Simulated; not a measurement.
**Simulated STM of Pb(111)-(2x2)-F, top site**

Aim: Tersoff-Hamann images and vacuum spectra of Pb(111)-(2x2)-F, top site.

Method: plane-wave DFT, PBE, built-in PAW, in the first sound run; inputs show where later runs differ.

### 1. Starting point

The cell holds 17 atoms: 16 Pb and 1 F. Its edges and angles: a = 7.000 Å, b = 7.000 Å, c = 27.644 Å, α = 90.0°, β = 90.0°, γ = 60.0°. Vacuum lies along c.

### 2. Relaxing the slab

The structure is relaxed first, because levels and dipoles at a surface follow the positions of the outer atoms.

The input, input.yaml:

```yaml
crystal:
  lattice:
    - [7.0003571337, 0.0, 0.0]
    - [3.5001785669, 6.0624871134, 0.0]
    - [0.0, 0.0, 27.64385342]
  atoms:
    - { symbol: Pb, position: [0.0, 0.0, 0.3074824581] }
    - { symbol: Pb, position: [0.0, 0.5, 0.3074824581] }
    - { symbol: Pb, position: [0.5, 0.0, 0.3074824581] }
    - { symbol: Pb, position: [0.5, 0.5, 0.3074824581] }
    - { symbol: Pb, position: [0.16666667, 0.16666667, 0.4108647105] }
    - { symbol: Pb, position: [0.16666667, 0.66666667, 0.4108647105] }
    - { symbol: Pb, position: [0.66666667, 0.16666667, 0.4108647105] }
    - { symbol: Pb, position: [0.66666667, 0.66666667, 0.4108647105] }
    - { symbol: Pb, position: [0.33333333, 0.33333333, 0.5142469629] }
    - { symbol: Pb, position: [0.33333333, 0.83333333, 0.5142469629] }
    - { symbol: Pb, position: [0.83333333, 0.33333333, 0.5142469629] }
    - { symbol: Pb, position: [0.83333333, 0.83333333, 0.5142469629] }
    - { symbol: Pb, position: [0.0, 0.0, 0.6176292154] }
    - { symbol: Pb, position: [0.0, 0.5, 0.6176292154] }
    - { symbol: Pb, position: [0.5, 0.0, 0.6176292154] }
    - { symbol: Pb, position: [0.5, 0.5, 0.6176292154] }
    - { symbol: F, position: [0.0, 0.0, 0.6925175419] }
kpoints:
  mp_grid: { grid: [5, 5, 1] }
hamiltonian:
  xc: pbe
scf:
  occupations: { method: fermi_dirac, width: 0.1 }
  convergence: { dr2_threshold: 1.0e-08 }
efield:
  axis: 3
  dipole_correction: true
  ramp_position: 0.97
  ramp_width: 0.06
relax:
  f_tol: 0.015
  max_steps: 90
  constraints: [{ sites: [0, 1, 2, 3, 4, 5, 6, 7] }]
output:
  write_potential: true
  write_density: true
  volumetric_format: npy
```

Command:

```
$ dft run input.yaml --threads 4 --pin off --max-ram 12288MiB --backend cpu --events-out ev --progress --plain --runs-dir out
```

Numbers of over 12 decimals in the logs are rounded to 6 here.

Log:

```text
Engine: dft, aarch64-unknown-linux-gnu
Pseudopotentials: kind: paw
Pseudopotential: Pb, paw, valence charge 14, recommended cutoff 420 eV (normal), Pb.paw
Pseudopotential: F, paw, valence charge 7, recommended cutoff 420 eV (normal), F.paw
Functional definition: PBE
  parameter kappa = 0.804
  parameter beta = 0.066725
  exchange = pbe_x(kappa = kappa, mu = beta*pi^2/3)
  correlation = pbe_c(beta = beta)
Crystal: 17 atoms, lattice volume = 1173.193 Å³
Basis set: ecut = 420 eV, 22935 PW (Γ), exchange–correlation on 96×96×384 points (8 copies of the dense FFT grid, shifted against one another)
Bands: 139, of which v1, the nominal top of the filled ones, is band 116 counted from 1 (115 counted from 0)
Symmetry: 6 space group operations
Space group: P3m1 (ITA 156), of the structure as read, at distance tolerance 1.1e-4 Å
k-points: 5 of 25 (time reversal used)
Non-local potential: Pb, projectors of the file, l = 0: 2, l = 1: 2, l = 2: 2, l = 3: 2
Non-local potential: F, projectors of the file, l = 0: 2, l = 1: 2, l = 2: 1
PAW form: soft (Blöchl's): semilocal exchange-correlation on the pseudo side does not see the compensation charge
PAW one-centre angular grid: Pb, 590 points (default); XC on 64 Gauss nodes
PAW one-centre angular grid: F, 110 points (default); XC on 64 Gauss nodes
Initial density: superposition of atomic densities (neutral atoms: chi_scale 0, normalization atom), corrected by the library's trained network
Initial wavefunctions: pseudopotential atomic-orbital guess
Functional: x = pbe(κ = 0.804, μ = 0.219515), c = pbe(β = 0.066725)
SCF iter   1: F=—  HF=-191309.466870 eV  |F-HF|=—  |Δ(HF+E_count)|=         —  Δρ=1.50e-3  dr2=6.68e-1  ethr=1.77e-3  p=-0.312 e·Å  D=-4.81e-2 V/Å  ΔV_dip=1.33 eV  dr2_dipole=3.78e-1  V_vac-E_F(+/−)=5.10/3.77 eV  ⟨swp⟩=8.2  Hψ=3336  notcnv=0  defer=2
efield: sawtooth ramp at fractional position 0.9700 (set: `efield.ramp_position`, or a place that a band, a saddle search or an elastic batch's reference lends), width 0.0600; the density the first Hamiltonian is built on has a dipole p = -0.312 e·Å; the dipole correction subtracts the counter field D = -4.81e-2 V/Å, which shifts the + side's vacuum level by +1.33 eV against the − side's; the planar-averaged density in the ramp window peaks in size at 2.3e-5 e/Å³
preconditioner: auto → LDOS  [metal: Δε(μ)=0.062 eV  Ē_g=15.610 eV  σ=0.100 eV  W_gap=0.15  n_scr=168 (ndim 8)  ℏωp=16.5 eV  f_vac=0.535  D(μ)=9.29/eV (n_scr^D=40)  β→1.0]
SCF iter   2: F=—  HF=-191309.448868 eV  |F-HF|=—  |Δ(HF+E_count)|=   1.80e-2  Δρ=5.62e-4  dr2=8.70e-3  ethr=2.89e-4  p=-0.381 e·Å  D=-5.88e-2 V/Å  ΔV_dip=1.63 eV  dr2_dipole=2.88e-3  V_vac-E_F(+/−)=5.39/3.76 eV  ⟨swp⟩=2.2  Hψ=836  notcnv=0  defer=10
SCF iter   3: F=—  HF=-191309.448883 eV  |F-HF|=—  |Δ(HF+E_count)|=   1.54e-5  Δρ=3.75e-4  dr2=3.37e-3  ethr=3.76e-6  p=-0.363 e·Å  D=-5.60e-2 V/Å  ΔV_dip=1.55 eV  dr2_dipole=5.17e-4  V_vac-E_F(+/−)=5.35/3.80 eV  ⟨swp⟩=2.8  Hψ=1283  notcnv=0  defer=10
SCF iter   4: F=—  HF=-191309.448211 eV  |F-HF|=—  |Δ(HF+E_count)|=   6.72e-4  Δρ=5.11e-5  dr2=8.24e-5  ethr=1.46e-6  p=-0.365 e·Å  D=-5.62e-2 V/Å  ΔV_dip=1.55 eV  dr2_dipole=1.72e-5  V_vac-E_F(+/−)=5.36/3.80 eV  ⟨swp⟩=2.2  Hψ=1208  notcnv=0  defer=10
SCF iter   5: F=—  HF=-191309.448285 eV  |F-HF|=—  |Δ(HF+E_count)|=   7.38e-5  Δρ=2.59e-5  dr2=9.91e-6  ethr=3.57e-8  p=-0.364 e·Å  D=-5.61e-2 V/Å  ΔV_dip=1.55 eV  dr2_dipole=5.82e-8  V_vac-E_F(+/−)=5.36/3.81 eV  ⟨swp⟩=2.2  Hψ=1271  notcnv=0  defer=10
SCF iter   6: F=—  HF=-191309.448638 eV  |F-HF|=—  |Δ(HF+E_count)|=   3.53e-4  Δρ=6.27e-6  dr2=7.90e-7  ethr=4.29e-9  p=-0.364 e·Å  D=-5.61e-2 V/Å  ΔV_dip=1.55 eV  dr2_dipole=1.14e-7  V_vac-E_F(+/−)=5.36/3.81 eV  ⟨swp⟩=2.2  Hψ=1273  notcnv=0  defer=10
SCF iter   7: F=—  HF=-191309.448638 eV  |F-HF|=—  |Δ(HF+E_count)|=   6.27e-7  Δρ=1.44e-6  dr2=2.79e-8  ethr=3.42e-10  p=-0.364 e·Å  D=-5.61e-2 V/Å  ΔV_dip=1.55 eV  dr2_dipole=1.05e-10  V_vac-E_F(+/−)=5.36/3.81 eV  ⟨swp⟩=2.0  Hψ=1255  notcnv=0  defer=10
SCF iter   8: F=-191309.448638 eV  HF=-191309.448638 eV  |F-HF|=1.13e-8  |Δ(HF+E_count)|=   1.26e-7  Δρ=4.70e-7  dr2=3.25e-9  ethr=4.33e-12  p=-0.364 e·Å  D=-5.61e-2 V/Å  ΔV_dip=1.55 eV  dr2_dipole=8.52e-11  V_vac-E_F(+/−)=5.36/3.81 eV  ⟨swp⟩=10.4  Hψ=5190  notcnv=0
SCF 1 converged in 8 iterations: F = -191309.448638 eV  dr2 = 3.25e-9
  greatest PAW one-centre occupation: 0.980 electrons in one spin orbital (limit 2), on the Pb atom at site 12 (counted from 0), in its partial waves of l = 2
relax step   1: F+E_penalty+E_count = -191309.44863839 eV  Δ(F+E_penalty+E_count) = +0.000e0 eV  max|allowed force component| = 9.142e-1 eV/Å  Δτ_max = 0.0000 Å  (8 SCF iters, accepted)
Initial density: handed on by an earlier stage of this run
Initial wavefunctions: those handed on with the density
iter 1 solved again at ethr=6.12e-5 eV; its pass at ethr=3.10e-3 eV (dr2=1.41e-1 eV) is discarded
SCF iter   1: F=—  HF=-191309.598527 eV  |F-HF|=—  |Δ(HF+E_count)|=         —  Δρ=4.46e-3  dr2=1.41e-1  ethr=6.12e-5  p=-0.364 e·Å  D=-5.61e-2 V/Å  ΔV_dip=1.55 eV  dr2_dipole=3.87e-3  V_vac-E_F(+/−)=5.36/3.81 eV  ⟨swp⟩=1.6  Hψ=3001  notcnv=0  defer=12
efield: sawtooth ramp at fractional position 0.9700 (set: `efield.ramp_position`, or a place that a band, a saddle search or an elastic batch's reference lends), width 0.0600; the density the first Hamiltonian is built on has a dipole p = -0.364 e·Å; the dipole correction subtracts the counter field D = -5.61e-2 V/Å, which shifts the + side's vacuum level by +1.55 eV against the − side's; the planar-averaged density in the ramp window peaks in size at 4.9e-7 e/Å³
preconditioner: auto → LDOS  [metal: Δε(μ)=0.096 eV  Ē_g=15.591 eV  σ=0.100 eV  W_gap=0.23  n_scr=168 (ndim 8)  ℏωp=16.5 eV  f_vac=0.533  D(μ)=8.79/eV (n_scr^D=40)  β→1.0]
SCF iter   2: F=—  HF=-191309.576769 eV  |F-HF|=—  |Δ(HF+E_count)|=   2.18e-2  Δρ=2.27e-3  dr2=4.99e-2  ethr=6.11e-5  p=-0.430 e·Å  D=-6.63e-2 V/Å  ΔV_dip=1.83 eV  dr2_dipole=7.60e-7  V_vac-E_F(+/−)=5.65/3.81 eV  ⟨swp⟩=3.0  Hψ=1625  notcnv=0  defer=12
SCF iter   3: F=—  HF=-191309.557603 eV  |F-HF|=—  |Δ(HF+E_count)|=   1.92e-2  Δρ=4.87e-4  dr2=2.32e-3  ethr=2.16e-5  p=-0.418 e·Å  D=-6.44e-2 V/Å  ΔV_dip=1.78 eV  dr2_dipole=1.18e-6  V_vac-E_F(+/−)=5.59/3.81 eV  ⟨swp⟩=2.8  Hψ=1327  notcnv=0  defer=12
SCF iter   4: F=—  HF=-191309.557014 eV  |F-HF|=—  |Δ(HF+E_count)|=   5.89e-4  Δρ=9.17e-5  dr2=1.11e-4  ethr=1.00e-6  p=-0.415 e·Å  D=-6.40e-2 V/Å  ΔV_dip=1.77 eV  dr2_dipole=2.13e-5  V_vac-E_F(+/−)=5.58/3.81 eV  ⟨swp⟩=3.0  Hψ=1285  notcnv=0  defer=12
[...]
relax step   6: F+E_penalty+E_count = -191309.62335966 eV  Δ(F+E_penalty+E_count) = -7.541e-4 eV  max|allowed force component| = 1.511e-2 eV/Å  Δτ_max = 0.0135 Å  (7 SCF iters, accepted)
SCF iter   1: F=—  HF=-191309.625279 eV  |F-HF|=—  |Δ(HF+E_count)|=         —  Δρ=1.08e-3  dr2=6.99e-3  ethr=1.26e-5  p=-0.466 e·Å  D=-7.18e-2 V/Å  ΔV_dip=1.98 eV  dr2_dipole=1.60e-4  V_vac-E_F(+/−)=5.80/3.81 eV  ⟨swp⟩=5.8  Hψ=1824  notcnv=0  defer=19
efield: sawtooth ramp at fractional position 0.9700 (set: `efield.ramp_position`, or a place that a band, a saddle search or an elastic batch's reference lends), width 0.0600; the density the first Hamiltonian is built on has a dipole p = -0.466 e·Å; the dipole correction subtracts the counter field D = -7.18e-2 V/Å, which shifts the + side's vacuum level by +1.98 eV against the − side's; the planar-averaged density in the ramp window peaks in size at 4.3e-7 e/Å³
preconditioner: auto → LDOS  [metal: Δε(μ)=0.121 eV  Ē_g=15.562 eV  σ=0.100 eV  W_gap=0.29  n_scr=168 (ndim 8)  ℏωp=16.5 eV  f_vac=0.526  D(μ)=8.76/eV (n_scr^D=40)  β→1.0]
SCF iter   2: F=—  HF=-191309.624470 eV  |F-HF|=—  |Δ(HF+E_count)|=   8.09e-4  Δρ=4.72e-4  dr2=2.62e-3  ethr=3.03e-6  p=-0.473 e·Å  D=-7.30e-2 V/Å  ΔV_dip=2.02 eV  dr2_dipole=5.72e-5  V_vac-E_F(+/−)=5.83/3.81 eV  ⟨swp⟩=3.0  Hψ=1405  notcnv=0  defer=19
SCF iter   3: F=—  HF=-191309.623567 eV  |F-HF|=—  |Δ(HF+E_count)|=   9.03e-4  Δρ=9.11e-5  dr2=1.08e-4  ethr=1.13e-6  p=-0.470 e·Å  D=-7.25e-2 V/Å  ΔV_dip=2.01 eV  dr2_dipole=9.29e-8  V_vac-E_F(+/−)=5.82/3.81 eV  ⟨swp⟩=2.2  Hψ=1256  notcnv=0  defer=19
SCF iter   4: F=—  HF=-191309.623549 eV  |F-HF|=—  |Δ(HF+E_count)|=   1.81e-5  Δρ=2.78e-5  dr2=1.03e-5  ethr=4.68e-8  p=-0.470 e·Å  D=-7.24e-2 V/Å  ΔV_dip=2.00 eV  dr2_dipole=2.32e-6  V_vac-E_F(+/−)=5.81/3.81 eV  ⟨swp⟩=3.0  Hψ=1349  notcnv=0  defer=19
SCF iter   5: F=—  HF=-191309.623892 eV  |F-HF|=—  |Δ(HF+E_count)|=   3.43e-4  Δρ=7.82e-6  dr2=7.46e-7  ethr=4.44e-9  p=-0.470 e·Å  D=-7.25e-2 V/Å  ΔV_dip=2.00 eV  dr2_dipole=8.73e-8  V_vac-E_F(+/−)=5.81/3.81 eV  ⟨swp⟩=2.6  Hψ=1260  notcnv=0  defer=19
SCF iter   6: F=—  HF=-191309.623892 eV  |F-HF|=—  |Δ(HF+E_count)|=   2.57e-7  Δρ=2.53e-6  dr2=7.26e-8  ethr=3.23e-10  p=-0.470 e·Å  D=-7.25e-2 V/Å  ΔV_dip=2.00 eV  dr2_dipole=8.25e-9  V_vac-E_F(+/−)=5.81/3.81 eV  ⟨swp⟩=3.0  Hψ=1283  notcnv=0  defer=19
SCF iter   7: F=-191309.623892 eV  HF=-191309.623892 eV  |F-HF|=2.11e-8  |Δ(HF+E_count)|=   8.54e-8  Δρ=5.37e-7  dr2=3.06e-9  ethr=4.33e-12  p=-0.470 e·Å  D=-7.25e-2 V/Å  ΔV_dip=2.00 eV  dr2_dipole=7.77e-12  V_vac-E_F(+/−)=5.81/3.81 eV  ⟨swp⟩=10.4  Hψ=5154  notcnv=0
SCF 7 converged in 7 iterations: F = -191309.623892 eV  dr2 = 3.06e-9
relax step   7: F+E_penalty+E_count = -191309.62389232 eV  Δ(F+E_penalty+E_count) = -5.327e-4 eV  max|allowed force component| = 3.217e-3 eV/Å  Δτ_max = 0.0415 Å  (7 SCF iters, accepted)
NSCF: frozen V_eff on 5 k-points
the band table was solved once a step of the walk had ended and its energy, with any forces and stress, was formed, with the checks that follow a solve (3220 applications of the Hamiltonian). They found nothing against the state; the energy, forces and stress were not computed again (output.eigenvalues in the input reference)
WARN: The input density's exchange-correlation potential varies sharply where the density is thin. Do not read a vacuum level from v_tot or v_xc, or from such a field of the output density. On a cell that repeats whose density bears no net charge and no dipole along the vacuum's axis use v_es (v_loc + v_h of the components); under efield.dipole_correction with no amplitude use v_es + v_field, which holds any external [...]
SCF converged after 7 iterations
Free energy (F): -191309.623892 eV
Harris-Foulkes:  -191309.623892 eV  (|F-HF|=2.11e-8)
Internal energy: -191309.335609 eV  (E = F + TS)
E sigma→0 (E₀):  -191309.479751 eV
Entropy (-TS):   -0.288284 eV (-16.958 meV/atom)
Fermi energy:    1.765708 eV
Dipole field:    D = -0.072490 V/Å  (p = -0.469986 e·Å, saw-weighted, corrected)
Work function:   Φ+ = 5.8150 eV   Φ− = 3.8110 eV
Levels:          The Fermi level and band energies are counted from a zero that moves with the ramp; work functions are not
--- Per-component energies (eV) ---
  E_band       = -2676.069643
  E_kinetic    = 4818.866368
  E_local      = -185487.470908  (includes V_loc(G=0)·N_el)
  E_nonlocal   = 5666.253014
  E_hartree    = 89986.377650
  E_xc         = -3606.146229
  E_vxc        = -2213.601018  (∫ρ·V_xc dr)
  E_paw        = -166688.580315  (= ΣΔE_a)
  E_vpaw       = -5420.510779  (= ΣTr[D̂ρ^β])
  E_aug_tail   = 0.002814  (compensation charges beyond the density's cutoff)
  E_efield     = 0.017035  (sawtooth field / dipole correction)
  E_vefield    = -12.361707  (∫n·V_field dr)
  E_ewald      = 64001.344963
  E_smearing   = -0.288284  (= −TS)
  E_closure    = -0.000000  (closes the sum)
  Σ components = -191309.623892   (vs F -191309.623892, Δ=0.00e0)
--- Forces (eV/Å), atoms counted from 1 ---
  atom   1  Pb    -0.00000000    -0.00000000     0.09854667
  atom   2  Pb     0.03605912    -0.02081874     0.02200829
  atom   3  Pb     0.00000000     0.04163749     0.02200829
  atom   4  Pb    -0.03605912    -0.02081874     0.02200829
  atom   5  Pb     0.02465897     0.01423686    -0.07128660
  atom   6  Pb    -0.00000000    -0.02847372    -0.07128660
  atom   7  Pb    -0.02465897     0.01423686    -0.07128660
  atom   8  Pb     0.00000000     0.00000000     0.04625981
  atom   9  Pb     0.00000000     0.00000000     0.00321673
  atom  10  Pb     0.00001372    -0.00000792     0.00005434
  atom  11  Pb     0.00000000     0.00001585     0.00005434
  atom  12  Pb    -0.00001372    -0.00000792     0.00005434
  atom  13  Pb     0.00000000     0.00000000    -0.00178409
  atom  14  Pb     0.00044259    -0.00025553    -0.00011074
  atom  15  Pb     0.00000000     0.00051106    -0.00011074
  atom  16  Pb    -0.00044259    -0.00025553    -0.00011074
  atom  17  F      0.00000000     0.00000000     0.00175711
  max |Σ_I F_I| component: 7.90e-6 eV/Å
--- Band table (eV; the first three rows and the last of 5) ---
  k-point 0: bands = [... 112 lower, -0.3069, 0.4428, 2.5735, 2.5735, 2.7590, 2.9101, 2.9584, 2.9584, ... 19 higher]
  k-point 1: bands = [... 112 lower, 0.5852, 0.7307, 1.5856, 2.1216, 2.3157, 2.9568, 3.1193, 3.2284, ... 19 higher]
  k-point 2: bands = [... 112 lower, 1.2112, 1.3680, 1.5401, 1.7190, 2.2887, 2.3159, 2.5309, 2.5320, ... 19 higher]
  k-point 4: bands = [... 112 lower, 1.3114, 1.3986, 1.7200, 1.8710, 1.9444, 2.0541, 2.1365, 2.4188, ... 19 higher]
--- Relaxed structure (7 steps of the walk, 6 accepted, 0 SCFs on fresh bases) ---
  F+E_penalty+E_count = -191309.62389232 eV   max|allowed force component| = 3.217e-3 eV/Å
  atoms:
    - { symbol: Pb, position: [0.0, 0.0, 0.3074824581] }
    - { symbol: Pb, position: [5.551115123125783e-17, 0.5, 0.3074824581] }
    - { symbol: Pb, position: [0.5, 0, 0.3074824581] }
    - { symbol: Pb, position: [0.500000, 0.5, 0.3074824581] }
    - { symbol: Pb, position: [0.166667, 0.166667, 0.4108647105] }
    - { symbol: Pb, position: [0.166667, 0.666667, 0.4108647105] }
    - { symbol: Pb, position: [0.666667, 0.166667, 0.4108647105] }
    - { symbol: Pb, position: [0.666667, 0.666667, 0.4108647105] }
    - { symbol: Pb, position: [0.333333, 0.333333, 0.520858] }
    - { symbol: Pb, position: [0.337834, 0.831083, 0.517626] }
    - { symbol: Pb, position: [0.831083, 0.337834, 0.517626] }
    - { symbol: Pb, position: [0.831083, 0.831083, 0.517626] }
    - { symbol: Pb, position: [0, 0, 0.639067] }
    - { symbol: Pb, position: [0.00120502, 0.499397, 0.621444] }
    - { symbol: Pb, position: [0.499397, 0.00120502, 0.621444] }
    - { symbol: Pb, position: [0.499397, 0.499397, 0.621444] }
    - { symbol: F, position: [0, 0, 0.715260] }
```

The job ended after 2.4 min (4 threads of Arm Neoverse V2, shared host; peak memory 3.2 GiB).

This run has no spin polarisation although its electron count is odd.

The steps of the relaxation:

| step | energy less that of the first step (eV) | largest force component (eV/Å) |
| --- | --- | --- |
| 1 | 0.0000 | 0.9142 |
| 2 | -0.1087 | 0.1916 |
| 3 | -0.1557 | 0.1960 |
| 4 | -0.1740 | 0.0381 |
| 5 | -0.1729 | 0.0625 |
| 6 | -0.1747 | 0.0151 |
| 7 | -0.1753 | 0.0032 |

Relaxation step 5 was tried and not accepted.

Forces are held to the 6 operations that the run works with; a distortion that breaks them can't arise in this run.

The atoms that moved most (Å):

| atom | dx | dy | dz | length |
| --- | --- | --- | --- | --- |
| F17 | 0.000 | 0.000 | 0.629 | 0.629 |
| Pb13 | 0.000 | 0.000 | 0.593 | 0.593 |
| Pb9 | 0.000 | 0.000 | 0.183 | 0.183 |
| Pb14 | 0.006 | -0.004 | 0.105 | 0.106 |
| Pb16 | -0.006 | -0.004 | 0.105 | 0.106 |
| Pb15 | 0.000 | 0.007 | 0.105 | 0.106 |
| Pb11 | 0.000 | 0.027 | 0.093 | 0.097 |
| Pb10 | 0.024 | -0.014 | 0.093 | 0.097 |

This step gave:

```yaml
energy_at_zero_smearing: -191309.4798 eV
work_function_upper_face: 5.815 eV
work_function_lower_face: 3.811 eV
dipole_along_the_normal: -0.4700 e·Å
step_between_the_vacuum_levels: 2.004 eV
```

The relaxation took 7 steps and lowered the energy by 0.18 eV; the largest force on the free atoms ends at 0.0032 eV/Å.

The work function of the upper face is 5.81 eV.

(Continued in part 2 of 3.)

[Logs are printed without paths, hosts, clocks, repeated set-up lines and the standing remarks that a program may print on its own settings, such as how far it seeks lower states.]

[Hosts, paths, dates, database ids (printed as entryN), source tags and the programs' standing remarks are cut or masked in the printed files.]
